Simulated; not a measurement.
# Ta2NF2 monolayer: phonon inputs changed

Which inputs matter for the phonons of Ta2NF2 monolayer, and which break the run?

Calculated with an electronic-structure code; DFT PBE, scalar-relativistic, plane waves, PAW; PAW set soft_1.

**1. The starting structure**

The cell holds 5 atoms: 1 N, 2 Ta and 2 F. Its edges and angles: a = 3.302 Å, b = 3.302 Å, c = 33.200 Å, α = 90.0°, β = 90.0°, γ = 120.0°. Vacuum lies along c.

As a file:

```
N Ta F
1.0
     3.30224    0.00000    0.00000
    -1.65112    2.85982    0.00000
     0.00000    0.00000   33.20000
N Ta F
1 2 2
Direct
  0.00000 0.00000 0.30120
  0.33333 0.66667 0.33106
  0.66667 0.33333 0.27135
  0.66667 0.33333 0.37117
  0.33333 0.66667 0.23123
```

**2. Linear response at the zone centre**

The cell comes from relaxations at this level that are not shown. The zone centre comes first: it holds the modes that light can see, as far as symmetry allows. No field response is asked, since the mesh shows no gap.

Contents of input.yaml:

```yaml
crystal:
  lattice:
    - [3.3022391433, 0.0, 0.0]
    - [-1.6511195716, 2.8598229874, 0.0]
    - [0.0, 0.0, 33.2]
  atoms:
    - { symbol: "N", position: [0.0, 0.0, 0.3012048193] }
    - { symbol: Ta, position: [0.3333333333, 0.6666666667, 0.3310625351] }
    - { symbol: Ta, position: [0.6666666667, 0.3333333333, 0.2713471035] }
    - { symbol: F, position: [0.6666666667, 0.3333333333, 0.3711747579] }
    - { symbol: F, position: [0.3333333333, 0.6666666667, 0.2312348807] }
  periodic: [true, true, false]
kpoints:
  mp_grid: { grid: [12, 12, 1] }
hamiltonian:
  xc: pbe
  pseudopotentials: { kind: paw, paw: { folder: soft_1 } }
scf:
  occupations: { method: methfessel_paxton, width: 0.2 }
output:
  eigenvalues: true
phonons:
  method: dfpt
```

Run with:

```sh
$ dft run input.yaml --threads 8 --pin off --max-ram 16384MiB --backend cpu --events-out ev --progress --plain --runs-dir out
```

Numbers of over 12 decimals in the logs are rounded to 6 here.

The program printed:

```text
Warning: crystal.symmetry: narrowed to the stabiliser of the run's FFT grids — unitary ops 12 → 6. A phonons.method: dfpt run fills in the rows of the dynamical matrix that it does not solve by its symmetry operations, which is exact only for operations that map its FFT grids onto themselves: filled in by any other, the frequencies could depend on the order in which like atoms are typed, or, by more than the grids' own error, on where the crystal sits among the grids' points. Excluded: 6 operations. The run can therefore solve more perturbations, solve them on more k-points, or both, and cost more. [rest of the remark cut]
Engine: dft, aarch64-unknown-linux-gnu
Pseudopotentials: kind: paw
Pseudopotential: N, paw, valence charge 5, recommended cutoff 420 eV (normal), soft_1/N.paw
Pseudopotential: Ta, paw, valence charge 13, recommended cutoff 420 eV (normal), soft_1/Ta.paw
Pseudopotential: F, paw, valence charge 7, recommended cutoff 420 eV (normal), soft_1/F.paw
Functional definition: PBE
  parameter kappa = 0.804
  parameter beta = 0.066725
  exchange = pbe_x(kappa = kappa, mu = beta*pi^2/3)
  correlation = pbe_c(beta = beta)
Crystal: 5 atoms, lattice volume = 313.535 Å³
Basis set: ecut = 420 eV, 6243 PW (Γ), exchange–correlation on 48×48×450 points (8 copies of the dense FFT grid, shifted against one another)
Bands: 28, of which v1, the nominal top of the filled ones, is band 23 counted from 1 (22 counted from 0)
Symmetry: 12 space group operations
k-points: 43 of 144 (irreducible under 2 space group operations, time reversal used)
Non-local potential: N, projectors of the file, l = 0: 2, l = 1: 2, l = 2: 1
Non-local potential: Ta, projectors of the file, l = 0: 3, l = 1: 2, l = 2: 2, l = 3: 1
Non-local potential: F, projectors of the file, l = 0: 2, l = 1: 2, l = 2: 1
PAW form: soft (Blöchl's): semilocal exchange-correlation on the pseudo side does not see the compensation charge
PAW one-centre angular grid: N, 110 points (default); XC on 64 Gauss nodes
PAW one-centre angular grid: Ta, 590 points (default); XC on 64 Gauss nodes
PAW one-centre angular grid: F, 110 points (default); XC on 64 Gauss nodes
Initial density: superposition of atomic densities (neutral atoms: chi_scale 0, normalization atom)
Initial wavefunctions: pseudopotential atomic-orbital guess
Functional: x = pbe(κ = 0.804, μ = 0.219515), c = pbe(β = 0.066725)
SCF iter   1: F=—  HF=-21872.799544 eV  |F-HF|=—  |Δ(HF+E_count)|=         —  Δρ=5.56e-2  dr2=1.36e1  ethr=3.10e-3  ⟨swp⟩=10.2  Hψ=7890  notcnv=0
preconditioner: auto → LDOS  [metal: Δε(μ)=0.088 eV  Ē_g=10.245 eV  σ=0.200 eV  W_gap=0.36  n_scr=20 (ndim 8)  ℏωp=10.5 eV  f_vac=0.776  D(μ)=2.07/eV (n_scr^D=10)  β→1.0]
SCF iter   2: F=—  HF=-21870.731102 eV  |F-HF|=—  |Δ(HF+E_count)|=    2.07e0  S|Δr|=    0.00e0  Δρ=4.81e-2  dr2=5.35e0  ethr=3.10e-3  ⟨swp⟩=5.4  Hψ=4447  notcnv=0  defer=29
SCF iter   3: F=—  HF=-21869.345528 eV  |F-HF|=—  |Δ(HF+E_count)|=    1.39e0  S|Δr|=    0.00e0  Δρ=1.39e-2  dr2=3.97e-1  ethr=3.10e-3  ⟨swp⟩=4.4  Hψ=3811  notcnv=0  defer=22
SCF iter   4: F=—  HF=-21869.231658 eV  |F-HF|=—  |Δ(HF+E_count)|=   1.14e-1  S|Δr|=    0.00e0  Δρ=2.00e-3  dr2=1.17e-2  ethr=8.83e-4  ⟨swp⟩=3.0  Hψ=2542  notcnv=0  defer=22
SCF iter   5: F=—  HF=-21869.235216 eV  |F-HF|=—  |Δ(HF+E_count)|=   3.56e-3  S|Δr|=    0.00e0  Δρ=5.36e-4  dr2=1.11e-3  ethr=2.61e-5  ⟨swp⟩=3.4  Hψ=2960  notcnv=0  defer=22
SCF iter   6: F=—  HF=-21869.235065 eV  |F-HF|=—  |Δ(HF+E_count)|=   1.51e-4  S|Δr|=    0.00e0  Δρ=1.71e-4  dr2=4.95e-5  ethr=2.46e-6  ⟨swp⟩=3.5  Hψ=2630  notcnv=0  defer=22
SCF iter   7: F=—  HF=-21869.235104 eV  |F-HF|=—  |Δ(HF+E_count)|=   3.89e-5  S|Δr|=    0.00e0  Δρ=4.49e-5  dr2=5.48e-6  ethr=1.10e-7  ⟨swp⟩=3.6  Hψ=2889  notcnv=0  defer=22
SCF iter   8: F=—  HF=-21869.235111 eV  |F-HF|=—  |Δ(HF+E_count)|=   6.61e-6  S|Δr|=    0.00e0  Δρ=1.04e-5  dr2=4.38e-7  ethr=1.22e-8  ⟨swp⟩=3.7  Hψ=2916  notcnv=0  defer=22
SCF iter   9: F=—  HF=-21869.234926 eV  |F-HF|=—  |Δ(HF+E_count)|=   1.85e-4  S|Δr|=    0.00e0  Δρ=1.88e-6  dr2=1.29e-8  ethr=9.73e-10  ⟨swp⟩=3.2  Hψ=2525  notcnv=0  defer=22
SCF iter  10: F=—  HF=-21869.234926 eV  |F-HF|=—  |Δ(HF+E_count)|=   4.71e-8  S|Δr|=    0.00e0  Δρ=4.16e-7  dr2=5.01e-10  ethr=2.86e-11  ⟨swp⟩=4.0  Hψ=3029  notcnv=0  defer=22
SCF iter  11: F=-21869.234926 eV  HF=-21869.234926 eV  |F-HF|=4.73e-11  |Δ(HF+E_count)|=   1.38e-9  S|Δr|=    0.00e0  Δρ=5.61e-8  dr2=5.87e-12  ethr=1.00e-12  ⟨swp⟩=19.8  Hψ=13518  notcnv=0
SCF 1 converged in 11 iterations: F = -21869.234926 eV  dr2 = 5.87e-12
  greatest PAW one-centre occupation: 0.999 electrons in one spin orbital (limit 2), on the Ta atom at site 2 (counted from 0), in its partial waves of l = 0
DFPT response loops at Γ: preconditioner auto → none (partly filled bands, converged f_vac=0.785); β = 0.50; Broyden in place of MSR1
SCF converged after 11 iterations
Stability not checked: this state was not tested for a lower state beside it, because cold or Methfessel-Paxton smearing, or corrected tetrahedra, fill the levels in a way that the test cannot read (fill_not_monotonic; see scf.lower_state_search)
Free energy (F): -21869.234926 eV
Harris-Foulkes:  -21869.234926 eV  (|F-HF|=4.73e-11)
Internal energy: -21869.238580 eV  (E = F + TS)
E sigma→0 (E₀):  -21869.235839 eV
Entropy (-TS):   0.003654 eV (0.731 meV/atom)
Fermi energy:    -3.631481 eV
--- Per-component energies (eV) ---
  E_band       = -1158.912004
  E_kinetic    = 1316.420978
  E_local      = -128563.667431  (includes V_loc(G=0)·N_el)
  E_nonlocal   = 186.940982
  E_hartree    = 63506.809545
  E_xc         = -856.575577
  E_vxc        = -741.082600  (∫ρ·V_xc dr)
  E_paw        = -17146.852554  (= ΣΔE_a)
  E_vpaw       = -371.145725  (= ΣTr[D̂ρ^β])
  E_aug_tail   = 0.002468  (compensation charges beyond the density's cutoff)
  E_ewald      = 59687.683010
  E_smearing   = 0.003654  (= −TS)
  E_closure    = 0.000000  (closes the sum)
  Σ components = -21869.234926   (vs F -21869.234926, Δ=0.00e0)
--- Band table (eV; the first three rows and the last of 43) ---
  k-point 0: bands = [... 19 lower, -9.9953, -6.0444, -6.0444, -4.3226, -3.7445, -2.4378, -1.9890, -1.9890, ... 1 higher]
  k-point 1: bands = [... 19 lower, -9.9663, -6.2068, -5.9087, -4.1389, -3.4211, -2.6513, -2.4372, -2.0053, ... 1 higher]
  k-point 2: bands = [... 19 lower, -9.9462, -6.5309, -5.5274, -3.9715, -2.9479, -2.7529, -2.4866, -1.9666, ... 1 higher]
  k-point 42: bands = [... 19 lower, -10.0672, -6.1818, -5.5888, -3.5229, -1.8795, -1.8553, -1.3428, -0.9902, ... 1 higher]
--- Phonons (Γ-DFPT): 10 representative perturbations + reference, on 43 of 144 k-points (Σ response iterations 55) ---
  ASR residual: 9.864e-5 → 0.000e0 eV/Å²; symmetrization residual: 1.853e-5 eV/Å²
  The last average, over the group as it would stand without the narrowing to the FFT grids, took up to 6.788e-6 eV/Å² of the zone centre's force constants
  ASR residual per site (eV/Å²): 9.86e-5 4.63e-5 3.99e-5 4.46e-5 4.45e-5
  Γ frequencies (cm⁻¹): 0.00 0.00 0.00 105.08 105.08 179.66 179.66 195.44 195.44 228.06 343.36 359.18 425.94 608.53 608.53
  non-analytic LO–TO correction: not included (Born effective charges unavailable; polar crystals: no LO–TO splitting at Γ)
```

Run time: 66 s. Hardware: 8 threads of Arm Neoverse V2, shared host; peak memory 1.8 GiB.

Numbers from this step:

* gap on the k-mesh: 0 eV
* sum-rule residual before enforcement: 9.86e-5 eV/Å²
* point group: -3m
* area per atom: 1.889 Å²
* highest optical mode at the zone centre (no LO-TO term): 608.5 cm⁻¹
* lowest optical zone-centre mode: 105.1 cm⁻¹

Patterns of degenerate modes are one choice out of their space. Modes at Γ, with each element's share of the kinetic energy:

```
mode  frequency (cm⁻¹)  symmetry  N %  Ta %  F %
   1               0.0  acoustic    3    87    9
   2               0.0  acoustic    3    87    9
   3               0.0  acoustic    3    87    9
   4             105.1        Eg    0    74   26
   5             105.1        Eg    0    74   26
   6             179.7        Eu    0     9   91
   7             179.7        Eu    0     9   91
   8             195.4        Eg    0    26   74
   9             195.4        Eg    0    26   74
  10             228.1       A1g    0    81   19
  11             343.4       A2u    9    12   79
  12             359.2       A1g    0    19   81
  13             425.9       A2u   88     1   12
  14             608.5        Eu   96     4    0
  15             608.5        Eu   96     4    0
```

Displacements in mode 5 (105.1 cm⁻¹), the largest set to 1:
```
N1   0.00  0.00  0.00
Ta2  0.14 -0.54  0.00
Ta3 -0.14  0.54  0.00
F4   0.26 -1.00  0.00
F5  -0.26  1.00  0.00
```

Displacements in mode 8 (195.4 cm⁻¹), the largest set to 1:
```
N1   0.00  0.00  0.00
Ta2  0.01 -0.19  0.00
Ta3 -0.01  0.19  0.00
F4  -0.06  1.00  0.00
F5   0.06 -1.00  0.00
```

Before it was imposed, the acoustic sum rule was missed by 9.9e-5 eV/Å². Small misses are needed for a sound result but don't prove that mesh and cutoff are converged. The lowest optical mode is real, 105 cm⁻¹.

**3. The dispersion**

Stability and thermal properties need the whole zone. Linear response on a 6×6×1 q mesh gives force constants as far as a supercell of that size would.

Edit input.yaml of step 2 so:

```diff
@@ -23 +23,10 @@
   method: dfpt
+  qmesh: [6, 6, 1]
+  temperatures: { t_max: 1000, t_step: 50 }
+  qpath:
+    path:
+      - [0.0, 0.0, 0.0]
+      - [0.5, 0.0, 0.0]
+      - [0.33333333, 0.33333333, 0.0]
+      - [0.0, 0.0, 0.0]
+    npoints: 10
```

The program printed:

```text
[...]
Crystal: 5 atoms, lattice volume = 313.535 Å³
Basis set: ecut = 420 eV, 6243 PW (Γ), exchange–correlation on 48×48×450 points (8 copies of the dense FFT grid, shifted against one another)
Bands: 28, of which v1, the nominal top of the filled ones, is band 23 counted from 1 (22 counted from 0)
Symmetry: 12 space group operations
k-points: 19 of 144 (irreducible under 6 space group operations, time reversal used)
[...]
SCF iter   1: F=—  HF=-21872.800392 eV  |F-HF|=—  |Δ(HF+E_count)|=         —  Δρ=5.56e-2  dr2=1.36e1  ethr=3.10e-3  ⟨swp⟩=10.3  Hψ=3547  notcnv=0
[...]
SCF iter  11: F=-21869.234926 eV  HF=-21869.234926 eV  |F-HF|=3.64e-11  |Δ(HF+E_count)|=   1.25e-9  S|Δr|=    0.00e0  Δρ=4.17e-8  dr2=5.40e-12  ethr=1.00e-12  ⟨swp⟩=22.3  Hψ=5581  notcnv=0
SCF 1 converged in 11 iterations: F = -21869.234926 eV  dr2 = 5.40e-12
[...]
phonons: the bands overlap, so this run is a metal and interpolates without the dipole-dipole term. If the crystal is really an insulator or semiconductor, its LO-TO splitting is missing
NSCF: frozen V_eff on 19 k-points
WARN: eigensolver did not converge (k=1): 1 band(s) unlocked after 2 eigensolves, warm-restarted (20 sweeps on the last) at ethr=1.72e-12 eV (storage-precision floor; scheduled 1.00e-12 eV) (lowest unlocked band 27, counted from 0; max residual 5.16e-5 eV among the unlocked bands, 5.16e-5 eV over every band; other slots of this pass that fall short are told together in one closing line; warning suppressed until the next SCF loop or pass starts)
WARN: eigensolver did not converge in 4 slots of this pass, the one above among them; of largest residual over every band (k=3): 1 band(s) unlocked (lowest unlocked band 27, counted from 0; max residual 2.18e-3 eV among the unlocked bands, 2.18e-3 eV over every band); of lowest unlocked band (k=1): band 27
[...]
DFPT response loops at q = (0, 0, 0) (fractional): preconditioner auto → none (partly filled bands, converged f_vac=0.785); β = 0.50; Broyden in place of MSR1
[...]
SCF converged after 11 iterations
[...]
Free energy (F): -21869.234926 eV
[...]
Internal energy: -21869.238580 eV  (E = F + TS)
E sigma→0 (E₀):  -21869.235839 eV
Entropy (-TS):   0.003654 eV (0.731 meV/atom)
Fermi energy:    -3.631480 eV
[...]
--- Band table (eV; the first three rows and the last of 19) ---
  k-point 0: bands = [... 19 lower, -9.9953, -6.0444, -6.0444, -4.3226, -3.7445, -2.4378, -1.9890, -1.9890, ... 1 higher]
  k-point 1: bands = [... 19 lower, -9.9663, -6.2068, -5.9087, -4.1389, -3.4211, -2.6513, -2.4372, -2.0053, ... 1 higher]
  k-point 2: bands = [... 19 lower, -9.9462, -6.5309, -5.5274, -3.9715, -2.9479, -2.7529, -2.4866, -1.9666, ... 1 higher]
  k-point 18: bands = [... 19 lower, -10.1067, -5.2549, -5.2549, -5.1692, -1.5898, -1.5898, -1.2657, -0.4572, ... 1 higher]
--- Phonons (Γ-DFPT): 10 representative perturbations + reference (Σ response iterations 51) ---
  ASR residual: 6.146e-5 → 0.000e0 eV/Å²; symmetrization residual: 7.041e-6 eV/Å²
[...]
ASR residual per site (eV/Å²): 1.56e-5 6.15e-5 5.31e-5 3.47e-5 2.16e-5
[...]
--- Phonons (arbitrary-q DFPT): 7 irreducible q on the 6×6×1 mesh ---
  q = [0.0000, 0.0000, 0.0000] (star 1, of the zone-centre solve; hermiticity 5.18e-7, symmetrization 4.73e-11, taken by the last average 1.53e-7): -0.00 0.00 0.00 105.08 105.08 179.66 179.66 195.44 195.44 228.06 343.36 359.18 425.94 608.53 608.53
  q = [0.0000, 0.1667, 0.0000] (star 6, 15 solved perturbations on 78 of 144 k-point pairs; hermiticity 4.18e-7, symmetrization 1.29e-10, taken by the last average 4.25e-7): -66.28 -21.18 30.72 93.31 96.15 179.52 183.41 192.11 192.37 211.16 330.80 334.30 400.11 594.86 603.47
[...]
q = [0.1667, 0.1667, 0.0000] (star 6, 10 solved perturbations in 1110 linear systems a pass and spin channel, the states on 144 of 144 k-point pairs; hermiticity 4.32e-7, symmetrization 1.51e-10, taken by the last average 4.67e-7): -75.93 -38.75 76.69 89.63 118.76 170.98 182.61 182.97 192.99 203.32 313.21 327.29 388.50 603.86 604.72
[...]
sum rule: each row above includes the acoustic sum rule's correction from the zone centre's row sums; it moved no ω² by more than (0.70 cm⁻¹)²
  mesh force constants: q→R imaginary residual 2.93e-18; ASR residual 6.146e-5 → 0.000e0 eV/Å²; symmetrization residual 1.776e-14 eV/Å²
  interpolated dispersion: 31 rows × 15 modes
  density of states and harmonic sums: on the 24×24×1 q-mesh, interpolated from the force constants of a 6×6×1 supercell (no non-analytic term)
  largest difference from the sums on the solved wave vectors: F 2.28e-2 eV, S 2.69e-5 and C_V 4.33e-6 eV/K
  zero-point energy: 0.213823 eV/cell   skipped modes (ω ≤ 0): 126, of them read as no rigid motion or as one in doubt: 123 (2.031e0 modes/cell left out, lowest -122.48 cm⁻¹)   left out of the sums: 1.36e-1 of the cell's modes: C_V's classical limit lies that fraction below 3 k_B per atom; for a crystal, a wire or a layer, F and S can be off by more, and a phonons.interpolated_qmesh denser along its periods is the remedy for the sampling
```

Run time: 18 min. Hardware: 8 threads; peak memory 3.1 GiB.

Numbers from this step:

```yaml
sum_rule_residual_before_enforcement: 6.15e-5 eV/Å²
lowest_frequency_on_the_path: -122.5 cm⁻¹
highest_frequency_on_the_path_or_at_a_solved_wavevector: 608.5 cm⁻¹
lowest_mode_on_the_q_mesh_acoustic_modes_at_gamma_apart: -122.5 cm⁻¹
```

Frequencies (cm⁻¹) solved at each irreducible wavevector; negative means imaginary. Frequencies by wavevector, by row:

```
q in reciprocal lattice units  star  mode 1  mode 2  mode 3  mode 4  mode 13  mode 14  mode 15
                        0 0 0     1       0       0       0   105.1    425.9    608.5    608.5
                   0 0.1667 0     6   -66.3   -21.2    30.7    93.3    400.1    594.9    603.5
                   0 0.3333 0     6   -72.9   -35.9    94.7   101.9      397    600.5    607.5
                     0 -0.5 0     3  -122.5   -45.1    99.2   123.4      402    585.6    600.1
              0.1667 0.1667 0     6   -75.9   -38.8    76.7    89.6    388.5    603.9    604.7
              0.1667 0.3333 0    12  -101.3   -82.6    63.1     120    396.2    593.4    604.8
              0.3333 0.3333 0     2   -95.2   -72.6   -72.6     141    396.1    606.6    606.6
```

Symmetry leaves 7 wavevectors to solve. The lowest mode among them, the acoustic zeros apart, lies at q = (0, -0.5, 0) and is imaginary, 122.5i cm⁻¹, so the energy falls along it.

[end of part 1 of 2]

[Logs are printed without paths, hosts, clocks, repeated set-up lines and the standing remarks that a program may print on its own settings, such as how far it seeks lower states.]

[Hosts, paths, dates, database ids (printed as entryN), source tags and the programs' standing remarks are cut or masked in the printed files.]
